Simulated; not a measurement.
## GaN/AlN superlattices of n and n bilayers along [0001]: modes against thickness

Aim: how do the zone-centre modes of GaN/AlN superlattices of n and n bilayers along [0001] change with n?

Calculated with an electronic-structure code; DFT PBEsol, scalar-relativistic, plane waves, PAW; PAW set soft_1.

The structure was built from a prototype and need not be the compound's stable phase.

### Step 1. The structure

The structure is trigonal, space group P3m1 (No. 156). The conventional cell has a = 3.150 Å, b = 3.150 Å, c = 5.085 Å, α = 90.00°, β = 90.00°, γ = 120.00°. Nearest to Ga lie 4 N at 1.92 Å. Nearest to N lie 3 Al at 1.92 Å and 1 Ga at 1.92 Å. Nearest to Al lie 4 N at 1.92 Å. Nearest to N lie 3 Ga at 1.92 Å and 1 Al at 1.92 Å. Farther neighbours and most contacts between anions are not listed.

### Step 2. First relaxation: n = 1

Lattice and positions are set free, within the symmetry that the program keeps.

The cell for n = 1 and its atoms are relaxed.

Input file input.yaml:

```yaml
crystal:
  lattice:
    - [3.15, 0.0, 0.0]
    - [-1.575, 2.72798, 0.0]
    - [0.0, 0.0, 5.085]
  atoms:
    - { symbol: Ga, position: [0.333333, 0.666667, 0.0] }
    - { symbol: "N", position: [0.333333, 0.666667, 0.378] }
    - { symbol: Al, position: [0.666667, 0.333333, 0.5] }
    - { symbol: "N", position: [0.666667, 0.333333, 0.878] }
kpoints:
  mp_grid: { grid: [9, 9, 6] }
hamiltonian:
  xc: pbesol
  pseudopotentials: { kind: paw, paw: { folder: soft_1 }, xc_functional: pbe }
scf:
  occupations: { method: gaussian, width: 0.02 }
output:
  forces: true
  stress: true
  eigenvalues: true
relax:
  adjacent_minimum: "off"
  f_tol: 0.004
  max_steps: 80
  cell: { stress_tol: 0.04 }
```

Started as:

```console
$ dft run input.yaml --threads 8 --pin off --max-ram 20480MiB --backend cpu --events-out ev --progress --plain --runs-dir out
```

Numbers of over 12 decimals in the logs are rounded to 6 here.

Output:

```text
[...]
cell:  # Å, volume = 43.6985 Å³
    - [3.146724, -1.2121820309928722e-19, 1.2805423024009754e-19]
    - [-1.573362, 2.725143, 0]
    - [2.0671611536098703e-19, 0, 5.095873]
  atoms:
    - { symbol: Ga, position: [0.333333, 0.666667, 0.000841378] }
    - { symbol: N, position: [0.333333, 0.666667, 0.385590] }
    - { symbol: Al, position: [0.666667, 0.333333, 0.498553] }
    - { symbol: N, position: [0.666667, 0.333333, 0.871015] }
[key lines of the parts left out:]
SCF converged after 9 iterations
Free energy (F): -5028.782184 eV
Fermi energy:    9.814610 eV
P = ⅓ Tr σ = 0.0072 GPa (0.072 kbar)
```

Elapsed: 8.9 s, on 8 threads of Arm Neoverse V1, shared host; peak memory 0.49 GiB; 42 s of CPU time.

Step by step:

```tsv
step	energy less that of the first step (eV)	largest force component (eV/Å)	pressure (GPa)	volume (Å³)
1	0.0000	0.9989	0.29	43.70
2	-0.0297	0.4059	-0.09	43.73
3	-0.0353	0.0267	0.05	43.69
4	-0.0353	0.0148	0.00	43.70
5	-0.0353	0.0029	0.01	43.70
6*	-0.0353	0.0029	0.01	43.70
```

Relaxation steps marked * repeat the geometry before them on a plane-wave basis chosen anew for their cell, so energy and pressure can jump there.

The run keeps the 6 symmetry operations that it works with, so distortions that break them were not tested.

```tsv
conventional cell, symmetrised	before	after	change
a (Å)	3.150	3.147	-0.1 %
b (Å)	3.150	3.147	-0.1 %
c (Å)	5.085	5.096	+0.2 %
volume (Å³/atom)	10.92	10.92	+0.0 %
```

The atoms that moved most (Å, as changes of fractional coordinates times the final cell):

```tsv
atom	dx	dy	dz	length
N2	0.000	0.000	0.039	0.039
N4	0.000	0.000	-0.036	0.036
Al3	0.000	0.000	-0.007	0.007
```

Final coordinates:

```xyz
4
Lattice="3.1467 0.0000 0.0000 -1.5734 2.7251 0.0000 0.0000 0.0000 5.0959" Properties=species:S:1:pos:R:3 pbc="T T T"
Ga    0.0000    1.8168    0.0043
N     0.0000    1.8168    1.9649
Al    1.5734    0.9084    2.5406
N     1.5734    0.9084    4.4386
```

This step gave:

* pressure: 0.007171 GPa
* gap on the k-mesh: 2.820 eV
* volume per atom: 10.92 Å³

The relaxation ends at 10.92 Å³/atom.

The cell grew by 0.0 % in volume. From the first step to the last the energy fell by 0.035 eV, across changes of basis, and the largest move was 0.039 Å (N2).

### Step 3. Relaxation of a member: n = 1

The relaxation for n = 1 is finished with tight tolerances.

input.yaml, the sections that differ from step 2:

```yaml
crystal:
  lattice:
    - [3.1467244778, 0.0, 0.0]
    - [-1.5733622389, 2.7251433365, 0.0]
    - [0.0, 0.0, 5.095873408]
  atoms:
    - { symbol: Ga, position: [0.3333333333, 0.6666666667, 0.0008413775] }
    - { symbol: "N", position: [0.3333333333, 0.6666666667, 0.3855901769] }
    - { symbol: Al, position: [0.6666666667, 0.3333333333, 0.498553116] }
    - { symbol: "N", position: [0.6666666667, 0.3333333333, 0.8710153296] }
scf:
  occupations: { method: fixed }
relax:
  adjacent_minimum: "off"
  f_tol: 0.001
  max_steps: 60
  cell: { stress_tol: 0.01 }
# kpoints, hamiltonian, output: as in step 2
```

Output:

```text
[...]
Crystal: 4 atoms, lattice volume = 43.699 Å³
Basis set: ecut = 420 eV, 845 PW (Γ), exchange–correlation on 48×48×72 points (8 copies of the dense FFT grid, shifted against one another)
Bands: 17, of which v1, the nominal top of the filled ones, is band 13 counted from 1 (12 counted from 0)
Symmetry: 6 space group operations
[...]
k-points: 62 of 486 (time reversal used)
[...]
--- Relaxed structure (3 steps of the walk, 3 accepted, 1 SCFs on fresh bases) ---
[...]
cell:  # Å, volume = 43.7000 Å³
    - [3.146630, 0.0, 0.0]
    - [-1.573315, 2.725062, 0]
    - [0.0, 0, 5.096358]
  atoms:
    - { symbol: Ga, position: [0.333333, 0.666667, 0.000872227] }
    - { symbol: N, position: [0.333333, 0.666667, 0.385590] }
    - { symbol: Al, position: [0.666667, 0.333333, 0.498554] }
    - { symbol: N, position: [0.666667, 0.333333, 0.870984] }
[key lines of the parts left out:]
SCF converged after 6 iterations
Free energy (F): -5028.782179 eV
Fermi energy:    8.404955 eV
P = ⅓ Tr σ = 0.0002 GPa (0.002 kbar)
```

Wall time 3.7 s (8 threads); peak memory 0.49 GiB.

Little changed from the start: no atom moved by 0.005 Å and no cell edge by 0.1 %.

Numbers from this step:

```
pressure          : 2.40e-4 GPa
gap on the k-mesh : 2.819 eV
volume per atom   : 10.93 Å³
```

The largest force component left is 0.39 meV/Å.

### Step 4. Modes of this member: n = 1

The zone-centre modes follow for n = 1, with the response to a field.

input.yaml, the sections that differ from step 3:

```yaml
crystal:
  lattice:
    - [3.1466299913, 0.0, 0.0]
    - [-1.5733149957, 2.7250615088, 0.0]
    - [0.0, 0.0, 5.0963581492]
  atoms:
    - { symbol: Ga, position: [0.3333333333, 0.6666666667, 0.000872227] }
    - { symbol: "N", position: [0.3333333333, 0.6666666667, 0.3855901505] }
    - { symbol: Al, position: [0.6666666667, 0.3333333333, 0.4985536508] }
    - { symbol: "N", position: [0.6666666667, 0.3333333333, 0.8709839717] }
output:
  eigenvalues: true
phonons:
  method: dfpt
  dielectric: true
  rigid_motions: translations
# kpoints, hamiltonian, scf: as in step 3
# relax: removed
```

Output:

```text
[...]
Crystal: 4 atoms, lattice volume = 43.700 Å³
Basis set: ecut = 420 eV, 845 PW (Γ), exchange–correlation on 48×48×72 points (8 copies of the dense FFT grid, shifted against one another)
Bands: 17, of which v1, the nominal top of the filled ones, is band 13 counted from 1 (12 counted from 0)
Symmetry: 6 space group operations
k-points: 140 of 486 (irreducible under 2 space group operations, time reversal used)
[...]
SCF iter   1: F=—  HF=-5030.639792 eV  |F-HF|=—  |Δ(HF+E_count)|=         —  Δρ=1.19e-1  dr2=6.02e0  ethr=3.10e-3  ⟨swp⟩=4.2  Hψ=9831  notcnv=0  defer=127
[...]
SCF iter  11: F=-5028.782179 eV  HF=-5028.782179 eV  |F-HF|=1.00e-11  |Δ(HF+E_count)|=  1.11e-10  Δρ=2.53e-7  dr2=2.55e-11  ethr=1.00e-12  ⟨swp⟩=6.3  Hψ=13200  notcnv=0
SCF 1 converged in 11 iterations: F = -5028.782179 eV  dr2 = 2.55e-11
[...]
NSCF: frozen V_eff on 4 k-points
DFPT response loops at Γ: preconditioner auto → Resta (q_TF=auto, 2.502 Å⁻¹)  ε∞=4.6 (no band partly filled); β = 1.00, the filter's whole step (`scf.mixing.beta` (0.50) is not read by the response loops at its default; to damp them type it under 1.00, their step now; it binds the ground state too); Broyden in place of MSR1
── the response to a field inside a basis, on 10×10×6 k-points: an SCF that follows is theirs, and a resumed run solves both again ──
Bands: 14, of which v1, the nominal top of the filled ones, is band 13 counted from 1 (12 counted from 0)
k-points: 165 of 600 (irreducible under 2 space group operations, time reversal used)
[...]
Eigensolver: Dense (165 Hₖ)
SCF iter   1: F=—  HF=-5028.782385 eV  |F-HF|=—  |Δ(HF+E_count)|=         —  Δρ=3.07e-4  dr2=9.61e-6  ethr=1.00e-1
[...]
SCF iter   4: F=-5028.782387 eV  HF=-5028.782387 eV  |F-HF|=1.75e-8  |Δ(HF+E_count)|=   1.01e-6  Δρ=9.16e-6  dr2=3.08e-8  ethr=6.75e-9
SCF 1 converged in 4 iterations: F = -5028.782387 eV  dr2 = 3.08e-8
[...]
WARN: field response: ε∞ stands inside a basis, on 10×10×6 points; the force constants stand on the 9×9×6 k-mesh, whose period is 13.96 times the interband length at k = (0.0000, 0.0000, 0.0000), direct gap 2.819 eV, under 14: take them and everything formed from them as unconverged, and compare with a denser kpoints.mp_grid
SCF converged after 11 iterations
Free energy (F): -5028.782179 eV
[...]
Internal energy: -5028.782179 eV  (E = F + TS)
E sigma→0 (E₀):  -5028.782179 eV
Fermi energy:    8.404951 eV
[...]
--- Band table (eV; the first three rows and the last of 140) ---
  k-point 0: bands = [... 9 lower, 7.2962, 8.2966, 8.4050, 8.4050, 11.2235, 13.8556, 18.0304, 18.8535]
  k-point 1: bands = [... 9 lower, 7.3381, 7.6293, 8.3596, 8.3596, 11.7795, 13.9195, 17.8557, 18.8275]
  k-point 2: bands = [... 9 lower, 7.4359, 7.4359, 8.2551, 8.2551, 12.7231, 14.0149, 17.4952, 18.3962]
  k-point 139: bands = [... 9 lower, 5.5511, 5.6372, 6.8153, 7.0402, 14.1760, 14.5783, 16.6971, 17.2354]
--- Phonons (Γ-DFPT): 8 representative perturbations + reference, on 140 of 486 k-points (Σ response iterations 25) ---
  k mesh reduced under 2 symmetry operations, with k and −k counted as one. Each operation leaves every solved perturbation unchanged. A smaller set is not considered because the run solves the response to a homogeneous field
  ASR residual: 2.333e-4 → 0.000e0 eV/Å²; symmetrization residual: 2.028e-4 eV/Å²
  ASR residual per site (eV/Å²): 1.88e-4 1.92e-4 2.33e-4 1.70e-4
  Γ frequencies (cm⁻¹): 0.00 0.00 0.00 181.20 181.20 414.14 562.04 562.04 589.32 637.42 637.42 697.98
  ε∞ (high-frequency dielectric tensor):
        5.107832    -0.000000    -0.000000
       -0.000000     5.107832    -0.000000
       -0.000000    -0.000000     5.278537
  ε⁰ (static dielectric tensor: ions relaxed, cell fixed):
        9.103159    -0.000000    -0.000000
       -0.000000     9.103159    -0.000000
       -0.000000    -0.000000    10.274122
  ε⁰ − ε∞ (ionic part):
        3.995326    -0.000000    -0.000000
       -0.000000     3.995326    -0.000000
       -0.000000    -0.000000     4.995585
  softest optical mode at Γ: 181.20 cm⁻¹; the repairs (sum rule, projections) moved no ω² at Γ by more than (7.14 cm⁻¹)²
  Born effective charges Z* (e; rows j = field, columns β = displacement):
    site 0:
         2.61381    0.00000   -0.00000
        -0.00000    2.61381   -0.00000
        -0.00000   -0.00000    2.58571
    site 1:
        -2.47221    0.00000    0.00000
         0.00000   -2.47221    0.00000
         0.00000    0.00000   -2.72651
    site 2:
         2.50942   -0.00000   -0.00000
        -0.00000    2.50942   -0.00000
        -0.00000   -0.00000    2.82862
    site 3:
        -2.65102   -0.00000    0.00000
         0.00000   -2.65102    0.00000
         0.00000    0.00000   -2.68782
  Z* charge neutrality: 2.439e-3 e pre-enforcement
  solved inside a basis spanned on kpoints, on 10×10×6 k-points, its susceptibility summed on 14×14×8: ε∞ is read to err by 1.6e-2, Z* by 1.5e-2 e (field_mesh: kpoints solves on kpoints); Z* is corrected for what the basis lacks
  optical modes at Γ without the LO–TO term, one row a degenerate level:
      ω (cm⁻¹)  modes    IR ((D/Å)²/amu)
        181.20      2             0.0382
        414.14      1             2.6132
        562.04      2            26.2419
        589.32      1            29.4415
        637.42      2            32.2948
        697.98      1             1.1423
  optical modes at Γ + LO–TO along q̂ = [1.0000, 0.0000, 0.0000]:
      ω (cm⁻¹)  modes    IR ((D/Å)²/amu)
        181.20      1             0.0191
        181.47      1             0.0055
        414.14      1             2.6132
        562.04      1            13.1209
        589.32      1            29.4415
        591.26      1             0.6610
        637.42      1            16.1474
        697.98      1             1.1423
        807.68      1            28.6209
  optical modes at Γ + LO–TO along q̂ = [0.0000, 1.0000, 0.0000]:
      ω (cm⁻¹)  modes    IR ((D/Å)²/amu)
        181.20      1             0.0191
        181.47      1             0.0055
        414.14      1             2.6132
        562.04      1            13.1209
        589.32      1            29.4415
        591.26      1             0.6610
        637.42      1            16.1474
        697.98      1             1.1423
        807.68      1            28.6209
  optical modes at Γ + LO–TO along q̂ = [0.0000, 0.0000, 1.0000]:
      ω (cm⁻¹)  modes    IR ((D/Å)²/amu)
        181.20      2             0.0382
        424.94      1             0.3554
        562.04      2            26.2419
        637.42      2            32.2948
        691.43      1             0.7530
        808.88      1            32.0887
```

Elapsed: 38 s, on 8 threads; peak memory 1 GiB.

This step gave:

```yaml
sum_rule_residual_before_enforcement: 2.33e-4 eV/Å²
miss_of_the_charge_sum_rule: 0.002439 e
estimated_error_of_the_dielectric_tensor: 0.01599
estimated_error_of_the_born_charges: 0.01470 e
point_group: 3m
mean_high_frequency_dielectric_constant: 5.165
largest_born_charge_third_of_the_trace: -2.663 e
mean_static_dielectric_constant: 9.493
top_of_the_zone_centre_spectrum_with_the_field: 808.9 cm⁻¹
highest_mode_at_the_zone_centre_of_this_cell_no_lo_to_term: 698.0 cm⁻¹
lowest_mode_at_the_zone_centre_of_this_cell_translations_apart: 181.2 cm⁻¹
```

Without the LO-TO term. Patterns of degenerate modes are one choice out of their space. Modes at Γ, with each element's share of the kinetic energy:

```tsv
mode	frequency (cm⁻¹)	symmetry	Ga %	N %	Al %
1	0.0	acoustic	56	22	22
2	0.0	acoustic	56	22	22
3	0.0	acoustic	56	22	22
4	181.2	E	30	24	46
5	181.2	E	30	24	46
6	414.1	A1	43	20	36
7	562.0	E	14	86	0
8	562.0	E	14	86	0
9	589.3	A1	1	59	40
10	637.4	E	0	68	32
11	637.4	E	0	68	32
12	698.0	A1	0	98	2
```

Displacements in mode 4 (181.2 cm⁻¹), the largest set to 1:
```
Ga1  0.01 -0.51  0.00
N2  -0.02  0.94  0.00
Al3 -0.02  1.00  0.00
N4   0.01 -0.35  0.00
```

Displacements in mode 11 (637.4 cm⁻¹), the largest set to 1:
```
Ga1  0.00 -0.01  0.00
N2  -0.21  1.00  0.00
Al3  0.11 -0.50  0.00
N4   0.00  0.02  0.00
```

Levels of the cell without the LO-TO term. Infrared lines, with heights relative to the strongest:

```tsv
position (cm⁻¹)	label	relative intensity
181	E	0.1
414	A1	8.1
562	E	81
589	A1	91
637	E	100
698	A1	3.5
```

Without the field, and with the three translations set apart, the lowest mode of the cell is real, 181 cm⁻¹, and the highest lies at 698.0 cm⁻¹.

The log warns of the k mesh: “the force constants stand on the 9×9×6 k-mesh, whose period is 13.96 times the interband length at k = (0.0000, 0.0000, 0.0000), direct gap 2.819 eV, under 14: take them and everything formed from them as unconverged”. So the frequencies of this run count as unconverged too.

### Step 5. First relaxation: n = 4

The cell for n = 4 and its atoms are relaxed.

System of this step: AlGaN2. The structure is trigonal, space group P3m1 (No. 156). Conventional cell: a = 3.150 Å, b = 3.150 Å, c = 20.340 Å, α = 90.00°, β = 90.00°, γ = 120.00°. Nearest to Ga lie 4 N at 1.92 Å. N has 4 Ga at 1.92 Å nearest. Ga has 4 N at 1.92 Å nearest. Nearest to N lie 4 Ga at 1.92 Å. Nearest to N lie 4 Ga at 1.92 Å. Farther neighbours and most contacts between anions are not listed.

Input file input.yaml:

```yaml
crystal:
  lattice:
    - [3.15, 0.0, 0.0]
    - [-1.575, 2.72798, 0.0]
    - [0.0, 0.0, 20.34]
  atoms:
    - { symbol: Ga, position: [0.333333, 0.666667, 0.0] }
    - { symbol: "N", position: [0.333333, 0.666667, 0.0945] }
    - { symbol: Ga, position: [0.666667, 0.333333, 0.125] }
    - { symbol: "N", position: [0.666667, 0.333333, 0.2195] }
    - { symbol: Ga, position: [0.333333, 0.666667, 0.25] }
    - { symbol: "N", position: [0.333333, 0.666667, 0.3445] }
    - { symbol: Ga, position: [0.666667, 0.333333, 0.375] }
    - { symbol: "N", position: [0.666667, 0.333333, 0.4695] }
    - { symbol: Al, position: [0.333333, 0.666667, 0.5] }
    - { symbol: "N", position: [0.333333, 0.666667, 0.5945] }
    - { symbol: Al, position: [0.666667, 0.333333, 0.625] }
    - { symbol: "N", position: [0.666667, 0.333333, 0.7195] }
    - { symbol: Al, position: [0.333333, 0.666667, 0.75] }
    - { symbol: "N", position: [0.333333, 0.666667, 0.8445] }
    - { symbol: Al, position: [0.666667, 0.333333, 0.875] }
    - { symbol: "N", position: [0.666667, 0.333333, 0.9695] }
kpoints:
  mp_grid: { grid: [9, 9, 2] }
hamiltonian:
  xc: pbesol
  pseudopotentials: { kind: paw, paw: { folder: soft_1 }, xc_functional: pbe }
scf:
  occupations: { method: gaussian, width: 0.02 }
output:
  forces: true
  stress: true
  eigenvalues: true
relax:
  adjacent_minimum: "off"
  f_tol: 0.004
  max_steps: 80
  cell: { stress_tol: 0.04 }
```

Output:

```text
[...]
Crystal: 16 atoms, lattice volume = 174.784 Å³
Basis set: ecut = 420 eV, 3367 PW (Γ), exchange–correlation on 48×48×288 points (8 copies of the dense FFT grid, shifted against one another)
Bands: 68, of which v1, the nominal top of the filled ones, is band 52 counted from 1 (51 counted from 0)
Symmetry: 6 space group operations
[...]
- { symbol: Al, position: [0.333333, 0.666667, 0.504292] }
    - { symbol: N, position: [0.333333, 0.666667, 0.597562] }
    - { symbol: Al, position: [0.666667, 0.333333, 0.626294] }
    - { symbol: N, position: [0.666667, 0.333333, 0.719501] }
    - { symbol: Al, position: [0.333333, 0.666667, 0.748225] }
    - { symbol: N, position: [0.333333, 0.666667, 0.841436] }
    - { symbol: Al, position: [0.666667, 0.333333, 0.870066] }
    - { symbol: N, position: [0.666667, 0.333333, 0.963360] }
[key lines of the parts left out:]
SCF converged after 8 iterations
Free energy (F): -20115.165584 eV
Fermi energy:    9.893618 eV
P = ⅓ Tr σ = -0.0039 GPa (-0.039 kbar)
```

Elapsed: 45 s, on 8 threads; peak memory 0.92 GiB.

Step by step:

```tsv
step	energy less that of the first step (eV)	largest force component (eV/Å)	pressure (GPa)	volume (Å³)
1	0.0000	1.0012	0.21	174.78
2	-0.1128	0.4186	-0.19	174.89
3	-0.1271	0.0997	-0.01	174.70
4	-0.1278	0.0247	0.00	174.69
5	-0.1279	0.0106	-0.02	174.71
6	-0.1278	0.0479	0.10	174.60
7	-0.1280	0.0002	0.00	174.69
8*	-0.1279	0.0002	0.00	174.69
```

Relaxation steps marked * repeat the geometry before them on a plane-wave basis chosen anew for their cell, so energy and pressure can jump there. Relaxation step 6 was tried and not accepted.

Forces are held to the 6 operations that the run works with; a distortion that breaks them can't arise in this run.

```tsv
conventional cell, symmetrised	before	after	change
a (Å)	3.150	3.148	-0.1 %
b (Å)	3.150	3.148	-0.1 %
c (Å)	20.340	20.355	+0.1 %
volume (Å³/atom)	10.92	10.92	-0.1 %
```

The atoms that moved most (Å, as changes of fractional coordinates times the final cell):

```tsv
atom	dx	dy	dz	length
N8	0.000	0.000	0.133	0.133
N16	0.000	0.000	-0.125	0.125
Al15	0.000	0.000	-0.100	0.100
Ga7	0.000	0.000	0.093	0.093
Ga1	0.000	0.000	-0.090	0.090
Al9	0.000	0.000	0.087	0.087
N6	0.000	0.000	0.065	0.065
N14	0.000	0.000	-0.062	0.062
```

The relaxed structure:

```xyz
16
Lattice="3.1480 0.0000 0.0000 -1.5740 2.7262 0.0000 0.0000 0.0000 20.3552" Properties=species:S:1:pos:R:3 pbc="T T T"
Ga    0.0000    1.8175   -0.0899
N     0.0000    1.8175    1.8680
Ga    1.5740    0.9087    2.5137
N     1.5740    0.9087    4.4724
Ga    0.0000    1.8175    5.1183
N     0.0000    1.8175    7.0769
Ga    1.5740    0.9087    7.7260
N     1.5740    0.9087    9.6896
Al    0.0000    1.8175   10.2650
N     0.0000    1.8175   12.1635
Al    1.5740    0.9087   12.7484
N     1.5740    0.9087   14.6456
Al    0.0000    1.8175   15.2303
N     0.0000    1.8175   17.1276
Al    1.5740    0.9087   17.7104
N     1.5740    0.9087   19.6094
```

Numbers from this step:

| Item | Value |
| --- | --- |
| pressure | -0.003887 GPa |
| gap on the k-mesh | 2.409 eV |
| volume per atom | 10.92 Å³ |

The relaxation ends at 10.92 Å³/atom.

(Continued in part 2 of 2.)

[Logs are printed without paths, hosts, clocks, repeated set-up lines and the standing remarks that a program may print on its own settings, such as how far it seeks lower states.]

[Hosts, paths, dates, database ids (printed as entryN), source tags and the programs' standing remarks are cut or masked in the printed files.]
